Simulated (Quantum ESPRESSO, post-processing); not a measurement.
# Complex bands of Li2O (antifluorite type) under compression and tension, part 4 of 4

How does squeezing or stretching Li2O (antifluorite type) change its quality as a tunnel barrier?

Quantum ESPRESSO 7.5; plane-wave DFT, PBE, GBRV ultrasoft pseudopotentials.

So far. Step 6 (SCF with pw.x, a = 4.65 Å): The run needed 11 iterations to bring the estimated error under 1e-09 Ry.

## Step 10: SCF with pw.x, a = 4.929 Å

The input, a4.scf.in:

```
&control
  prefix = 'a4.scf'
  outdir = './out'
  pseudo_dir = './pseudo'
  calculation = 'scf'
  tprnfor = .true.
/
&system
  ibrav = 0
  nat = 6
  ntyp = 2
  ecutwfc = 40
  ecutrho = 200
  occupations = 'fixed'
  nbnd = 16
/
&electrons
  conv_thr = 1e-09
  mixing_beta = 0.6
  electron_maxstep = 120
/
ATOMIC_SPECIES
  O   15.9990  o_pbe_v1.2.uspp.F.UPF
  Li  6.9400  li_pbe_v1.4.uspp.F.UPF
CELL_PARAMETERS angstrom
  3.48532932446849 0.00000000000000 0.00000000000000
  0.00000000000000 3.48532932446849 0.00000000000000
  0.00000000000000 0.00000000000000 4.92900000000000
ATOMIC_POSITIONS crystal
  O   0.000000000000 0.000000000000 0.000000000000
  Li  0.500000000000 0.000000000000 0.250000000000
  Li  0.000000000000 0.500000000000 0.250000000000
  O   0.500000000000 0.500000000000 0.500000000000
  Li  0.500000000000 0.000000000000 0.750000000000
  Li  0.000000000000 0.500000000000 0.750000000000
K_POINTS automatic
  8 8 6 0 0 0
```

Command:

```
$ OMP_NUM_THREADS=1 mpirun -n 2 pw.x -nk 2 -in a4.scf.in > a4.scf.out
```

The log of the run:

```text
[banner, memory and clock lines left out]
Program PWSCF v.7.5 starts
[...]
Message from routine setup:
[...]
number of electrons       =        24.00
     number of Kohn-Sham states=           16
     kinetic-energy cutoff     =      40.0000  Ry
     charge density cutoff     =     200.0000  Ry
[...]
number of k points=    60
[...]
Dense  grid:    19217 G-vectors     FFT dimensions: (  30,  30,  45)
[...]
Starting wfcs are   28 randomized atomic wfcs
[...]
estimated scf accuracy    <       0.20623989 Ry
[...]
estimated scf accuracy    <       0.02393740 Ry
[...]
estimated scf accuracy    <       0.00093085 Ry
[...]
estimated scf accuracy    <       0.00009412 Ry
[...]
estimated scf accuracy    <       0.00004410 Ry
[...]
estimated scf accuracy    <       0.00000088 Ry
[...]
estimated scf accuracy    <       0.00000175 Ry
[...]
estimated scf accuracy    <       0.00000009 Ry
[...]
estimated scf accuracy    <       0.00000001 Ry
[...]
highest occupied, lowest unoccupied level (ev):     1.6173    5.5971
!    total energy              =    -122.98203313 Ry
     estimated scf accuracy    <          4.8E-10 Ry
[...]
one-electron contribution =     -57.83294472 Ry
     hartree contribution      =      33.09504699 Ry
     xc contribution           =     -28.47366423 Ry
     ewald contribution        =     -69.77047117 Ry
     convergence has been achieved in  10 iterations
[...]
Total force =     0.000005     Total SCF correction =     0.000000
[...]
```

Wall time 12 s (2 MPI ranks of Intel Xeon Platinum 8488C (Sapphire Rapids), shared host); peak memory 0.18 GiB.

This step gave:

```
free energy                          : -1673.2558 eV
valence top, on the run's zero       : 1.617 eV
conduction bottom, on the run's zero : 5.597 eV
gap by band count                    : 3.980 eV
```

## Step 11: Complex band structure, a = 4.929 Å

The input, a4.cbs.in:

```
&inputcond
  outdir = './out'
  prefixl = 'a4.scf'
  band_file = 'a4.cbs'
  ikind = 0
  ewind = 4.0
  epsproj = 1e-05
  nz1 = 7
  energy0 = 7.02
  denergy = -0.27
/
3
  0.00000000 0.00000000 1.00000000
  0.50000000 0.00000000 1.00000000
  0.50000000 0.50000000 1.00000000
31
```

Command:

```
$ OMP_NUM_THREADS=1 mpirun -n 2 pwcond.x -in a4.cbs.in > a4.cbs.out
```

The log of the run:

```text
[banner, memory and clock lines left out]
Program PWCOND v.7.5 starts
[citation notice left out]

[...]
./out/a4.scf.save/

     IMPORTANT: XC functional enforced from input :
     Exchange-correlation= PBE
                           (   1   4   3   4   0   0   0)
     Any further DFT definition will be discarded
     Please, verify this is what you really want

     Check: negative core charge=   -0.000003
     Reading collected, re-writing distributed wavefunctions

===== INPUT FILE containing the left lead =====

     GEOMETRY:

[...]
Right moving states:
   k1(2pi/a)   k2(2pi/a)   E-Ef (eV)
 Left moving states:
   k1(2pi/a)   k2(2pi/a)   E-Ef (eV)
[... further energies and points left out ...]
---  E-Ef =   -0.8100000  k =    0.5000000   0.5000000
---  ie =         30  ik =          3
 Nchannels of the left tip =            0
 Right moving states:
   k1(2pi/a)   k2(2pi/a)   E-Ef (eV)
 Left moving states:
   k1(2pi/a)   k2(2pi/a)   E-Ef (eV)

---  E-Ef =   -1.0800000  k =    0.5000000   0.5000000
---  ie =         31  ik =          3
 Nchannels of the left tip =            0
 Right moving states:
   k1(2pi/a)   k2(2pi/a)   E-Ef (eV)
 Left moving states:
   k1(2pi/a)   k2(2pi/a)   E-Ef (eV)

[...]
```

It took 45 s on 2 MPI ranks; peak memory 0.14 GiB; 90 s of CPU time.

Numbers from this step:

* peak of the smallest κ at the zone centre: 0.399 Å⁻¹
* peak of the smallest κ at (1/2, 0): 1.054 Å⁻¹

K across = (0, 0) in the cell's reciprocal vectors; values within 0.0025 1/Å of each other count once, columns are sorted by size at each energy, a dash where no further value was kept. Table of Im kz of the slowest decaying states by energy, zero at the highest filled level of the SCF mesh:

| energy (eV) | decay 1 (Å⁻¹) | decay 2 (Å⁻¹) | decay 3 (Å⁻¹) |
| --- | --- | --- | --- |
| -1.08 | 0.724 | 1.57 | 1.86 |
| -0.81 | 0.743 | 1.56 | 1.85 |
| -0.54 | 0.752 | 1.54 | 1.84 |
| -0.27 | 0.754 | 1.53 | 1.83 |
| 0.00 | 0.019 | 0.751 | 1.51 |
| 0.27 | 0.227 | 0.36 | 0.746 |
| 0.54 | 0.3 | 0.49 | 0.737 |
| 0.81 | 0.344 | 0.578 | 0.726 |
| 1.08 | 0.372 | 0.645 | 0.712 |
| 1.35 | 0.389 | 0.696 | 0.699 |
| 1.62 | 0.397 | 0.678 | 0.744 |
| 1.89 | 0.399 | 0.658 | 0.781 |
| 2.16 | 0.394 | 0.636 | 0.814 |
| 2.43 | 0.383 | 0.611 | 0.842 |
| 2.70 | 0.364 | 0.583 | 0.868 |
| 3.24 | 0.303 | 0.514 | 0.911 |
| 3.51 | 0.252 | 0.472 | 0.931 |
| 3.78 | 0.172 | 0.421 | 0.949 |
| 4.05 | 0.357 | 0.967 | 1.25 |
| 4.32 | 0.266 | 0.986 | 1.22 |
| 4.59 | 0.06 | 1.01 | 1.20 |
| 4.86 | 1.03 | 1.18 | 1.28 |
| 5.13 | 1.07 | 1.16 | 1.22 |
| 5.40 | 0.205 | 1.13 | 1.13 |
| 5.67 | 0.279 | 1.11 | 1.11 |
| 5.94 | 0.326 | 1.08 | 1.10 |
| 6.21 | 0.36 | 1.06 | 1.08 |
| 6.48 | 0.385 | 1.03 | 1.06 |
| 6.75 | 0.404 | 1.00 | 1.04 |
| 7.02 | 0.418 | 0.972 | 1.02 |

## Step 12: The series side by side

Energy, gap and decay by lattice constant:

| a (Å) | energy over the lowest (eV a cell) | gap on the mesh (eV) | slowest κ at mid-gap (1/Å) | at k across | peak of κ at the zone centre (1/Å) |
| --- | --- | --- | --- | --- | --- |
| 4.371 | 0.395 | 5.32 | 0.460 | (1/2, 1/2) | 0.549 |
| 4.511 | 0.072 | 5.14 | 0.458 | (1/2, 1/2) | 0.508 |
| 4.650 | 0.000 | 4.96 | 0.456 | (1/2, 1/2) | 0.469 |
| 4.790 | 0.122 | 4.52 | 0.431 | the zone centre | 0.432 |
| 4.929 | 0.391 | 3.98 | 0.397 | the zone centre | 0.399 |

## Step 13: By hand

Through 10 Å of barrier T ∝ exp(−2κd) is exp(−20 × 0.460) = 0.0001 at a = 4.371 Å and exp(−20 × 0.397) = 0.00036 at 4.929 Å, interfaces aside.

## Step 14: Results

```
lattice constant of least energy              : 4.627 Å
at a = 4.371 Å: gap, slowest decay at mid-gap : 5.32 eV, 0.460 1/Å
at a = 4.511 Å: gap, slowest decay at mid-gap : 5.14 eV, 0.458 1/Å
at a = 4.650 Å: gap, slowest decay at mid-gap : 4.96 eV, 0.456 1/Å
at a = 4.790 Å: gap, slowest decay at mid-gap : 4.52 eV, 0.431 1/Å
at a = 4.929 Å: gap, slowest decay at mid-gap : 3.98 eV, 0.397 1/Å
```

In words: At a = 4.650 Å, the point nearest the energy minimum, the gap is 4.96 eV and the slowest state decays with κ = 0.456 1/Å at mid-gap (PBE, GBRV ultrasoft). A third-order Birch-Murnaghan fit puts the least energy at a = 4.627 Å. As the lattice grows from 4.37 to 4.93 Å the gap falls (5.32 to 3.98 eV) and the slowest decay at mid-gap falls (0.460 to 0.397 1/Å). The slowest decay moves between points: (1/2, 1/2) at 4.37 Å, (1/2, 1/2) at 4.51 Å, (1/2, 1/2) at 4.65 Å, the zone centre at 4.79 Å and the zone centre at 4.93 Å. In a two-band model κ at mid-gap is 0.5123 √(m* E_g/4) with m* in electron masses; the values here ask for m* of 0.60 to 0.64, while κ/E_g runs from 0.087 to 0.100 1/(Å eV). κ at mid-gap is interpolated between grid points. Where the gap is indirect this mass is a fitting number, not a band mass. The structure type is imposed. Only three points across the current were solved, and the gap is that of the SCF mesh. A semilocal gap is too small, and so are decay constants deep inside it.

[Logs are printed without paths, hosts, clocks, repeated set-up lines and the standing remarks that a program may print on its own settings, such as how far it seeks lower states.]

[Hosts, paths, dates, database ids (printed as entryN), source tags and the programs' standing remarks are cut or masked in the printed files.]

[Maps of the electrostatic potential energy from the unnamed code leave out the sawtooth potential of an applied field or a dipole correction, so their vacuum need not be flat; planar profiles and work functions include it.]
